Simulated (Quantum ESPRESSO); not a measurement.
## ZrB2 (P6/mmm): pw.x, ph.x and EPW

Aim: the electron–phonon coupling and the phonon-limited resistivity of ZrB2 (P6/mmm), by Wannier interpolation to fine meshes.

Main program and level: Quantum ESPRESSO 7.5; DFT PBE, scalar-relativistic, plane waves, PseudoDojo 0.4.1 norm-conserving pseudopotentials.

### 1. The starting structure

The structure is hexagonal, space group P6/mmm (No. 191). The conventional cell has a = 3.170 Å, b = 3.170 Å, c = 3.533 Å, α = 90.00°, β = 90.00°, γ = 120.00°. Nearest to Zr lie 12 B at 2.54 Å. Nearest to B lie 3 B at 1.83 Å and 6 Zr at 2.54 Å. Farther neighbours are not listed.

### 2. Relaxation

The cell is relaxed under the functional used for all that follows.

Input file relax.in:

```
&control
   calculation = 'vc-relax'
   prefix = 'x'
   outdir = './tmp'
   pseudo_dir = './pseudo'
   tprnfor = .true.
   tstress = .true.
   etot_conv_thr = 1.0d-05
   forc_conv_thr = 4.0d-04
/
&system
   ibrav = 0
   nat = 3
   ntyp = 2
   ecutwfc = 76.0
   occupations = 'smearing'
   smearing = 'mv'
   degauss = 0.02
/
&electrons
   conv_thr = 1.0d-11
/
&ions
/
&cell
   press_conv_thr = 0.4
/
ATOMIC_SPECIES
 Zr     91.2240  Zr.upf
 B      10.8100  B.upf
CELL_PARAMETERS angstrom
     3.170000000    0.000000000    0.000000000
    -1.585000000    2.745300530    0.000000000
     0.000000000    0.000000000    3.533000000
ATOMIC_POSITIONS crystal
 Zr     0.000000000   0.000000000   0.000000000
 B      0.333333333   0.666666667   0.500000000
 B      0.666666667   0.333333333   0.500000000
K_POINTS automatic
 9 9 6 0 0 0
```

On the command line:

```console
OMP_NUM_THREADS=1 mpirun -n 8 pw.x -nk 8 -in relax.in > relax.out
```

Log:

```text
Program PWSCF v.7.5

     This program is part of the open-source Quantum ESPRESSO suite
     for quantum simulation of materials; please cite
         "P. Giannozzi et al., J. Phys.:Condens. Matter 21 395502 (2009);
         "P. Giannozzi et al., J. Phys.:Condens. Matter 29 465901 (2017);
         "P. Giannozzi et al., J. Chem. Phys. 152 154105 (2020);
     in publications or presentations arising from this work. More details at

     Message from routine setup:
     using ibrav=0 with symmetry is DISCOURAGED, use correct ibrav instead

     G-vector sticks info
     --------------------
     sticks:   dense  smooth     PW     G-vecs:    dense   smooth      PW
     Sum         745     745    223                18541    18541    3051

     Using Slab Decomposition

     bravais-lattice index     =            0
     lattice parameter (alat)  =       5.9904  a.u.
     unit-cell volume          =     207.4863 (a.u.)^3
     number of atoms/cell      =            3
     number of atomic types    =            2
     number of electrons       =        18.00
     number of Kohn-Sham states=           13
     kinetic-energy cutoff     =      76.0000  Ry
     charge density cutoff     =     304.0000  Ry
     scf convergence threshold =      1.0E-11
     mixing beta               =       0.7000
     number of iterations used =            8  plain     mixing
     energy convergence thresh.=      1.0E-05
     force convergence thresh. =      4.0E-04
     press convergence thresh. =      4.0E-01
     Exchange-correlation= PBE
                           (   1   4   3   4   0   0   0)
     nstep                     =           50

     celldm(1)=   5.990432  celldm(2)=   0.000000  celldm(3)=   0.000000
     celldm(4)=   0.000000  celldm(5)=   0.000000  celldm(6)=   0.000000

     crystal axes: (cart. coord. in units of alat)
               a(1) = (   1.000000   0.000000   0.000000 )
               a(2) = (  -0.500000   0.866025   0.000000 )
               a(3) = (   0.000000   0.000000   1.114511 )
[...]
estimated scf accuracy    <       0.00050674 Ry
     estimated scf accuracy    <       0.00082956 Ry
     estimated scf accuracy    <       0.00000350 Ry
     estimated scf accuracy    <       0.00000374 Ry
     estimated scf accuracy    <       0.00000008 Ry
     estimated scf accuracy    <       0.00000003 Ry
     estimated scf accuracy    <          1.2E-09 Ry
     number of k points=    48  Marzari-Vanderbilt smearing, width (Ry)=  0.0200
     estimated scf accuracy    <       0.26576375 Ry
     estimated scf accuracy    <       0.27508419 Ry
     estimated scf accuracy    <       0.00050973 Ry
     estimated scf accuracy    <       0.00103301 Ry
     estimated scf accuracy    <       0.00000478 Ry
     estimated scf accuracy    <       0.00000423 Ry
     estimated scf accuracy    <       0.00000008 Ry
     estimated scf accuracy    <       0.00000003 Ry
     estimated scf accuracy    <          1.7E-09 Ry
     estimated scf accuracy    <          4.4E-13 Ry
     estimated scf accuracy    <          4.8E-13 Ry
     estimated scf accuracy    <          1.1E-13 Ry
     the Fermi energy is    15.8986 ev
!    total energy              =    -113.22863889 Ry
     estimated scf accuracy    <          9.3E-14 Ry
     convergence has been achieved in  13 iterations
          total   stress  (Ry/bohr**3)                   (kbar)     P=        0.10
   JOB DONE.
```

It took 15 s on 8 MPI ranks of Arm Neoverse V2, shared host.

This step gave:

| Item | Value |
| --- | --- |
| free energy | -1540.5541 eV |
| pressure | 0.009667 GPa |
| volume per atom | 10.28 Å³/atom |

The volume ends at 10.28 Å³ an atom, +0.3 % from the start.

### 3. Ground state

Linear response needs a tightly converged ground state.

Input file scf.in:

```
&control
   calculation = 'scf'
   prefix = 'x'
   outdir = './tmp'
   pseudo_dir = './pseudo'
   tprnfor = .true.
   tstress = .true.
/
&system
   ibrav = 0
   nat = 3
   ntyp = 2
   ecutwfc = 76.0
   occupations = 'smearing'
   smearing = 'mv'
   degauss = 0.02
/
&electrons
   conv_thr = 1.0d-12
/
ATOMIC_SPECIES
 Zr     91.2240  Zr.upf
 B      10.8100  B.upf
CELL_PARAMETERS angstrom
     3.172264100    0.000000000    0.000000000
    -1.586132100    2.747261300    0.000000000
     0.000000000    0.000000000    3.540224100
ATOMIC_POSITIONS crystal
 Zr     0.000000000   0.000000000   0.000000000
 B      0.333333300   0.666666700   0.500000000
 B      0.666666700   0.333333300   0.500000000
K_POINTS automatic
 9 9 6 0 0 0
```

On the command line:

```console
OMP_NUM_THREADS=1 mpirun -n 8 pw.x -nk 8 -in scf.in > scf.out
```

Log:

```text
[banner, memory and clock lines left out]
[...]
number of Kohn-Sham states=           13
     number of k points=    48  Marzari-Vanderbilt smearing, width (Ry)=  0.0200
     estimated scf accuracy    <       0.25124942 Ry
     estimated scf accuracy    <       0.23909993 Ry
     estimated scf accuracy    <       0.00051401 Ry
     estimated scf accuracy    <       0.00085369 Ry
     estimated scf accuracy    <       0.00000337 Ry
     estimated scf accuracy    <       0.00000340 Ry
     estimated scf accuracy    <       0.00000008 Ry
     estimated scf accuracy    <       0.00000002 Ry
     estimated scf accuracy    <          1.0E-09 Ry
     estimated scf accuracy    <          7.1E-12 Ry
     estimated scf accuracy    <          1.1E-12 Ry
     the Fermi energy is    15.8986 ev
!    total energy              =    -113.22863888 Ry
     estimated scf accuracy    <          2.1E-14 Ry
     convergence has been achieved in  12 iterations
          total   stress  (Ry/bohr**3)                   (kbar)     P=        0.10
```

The job ended after 4.3 s (8 MPI ranks).

Numbers from this step:

- Fermi energy: 15.90 eV

The Fermi level lies at 15.90 eV and the pressure is 0.0097 GPa.

(Part 1 of 5 ends here.)

[The logs of pw.x and epw.x are selected lines.]

[Logs are printed without paths, hosts, clocks, repeated set-up lines and the standing remarks that a program may print on its own settings, such as how far it seeks lower states.]

[Hosts, paths, dates, database ids (printed as entryN), source tags and the programs' standing remarks are cut or masked in the printed files.]
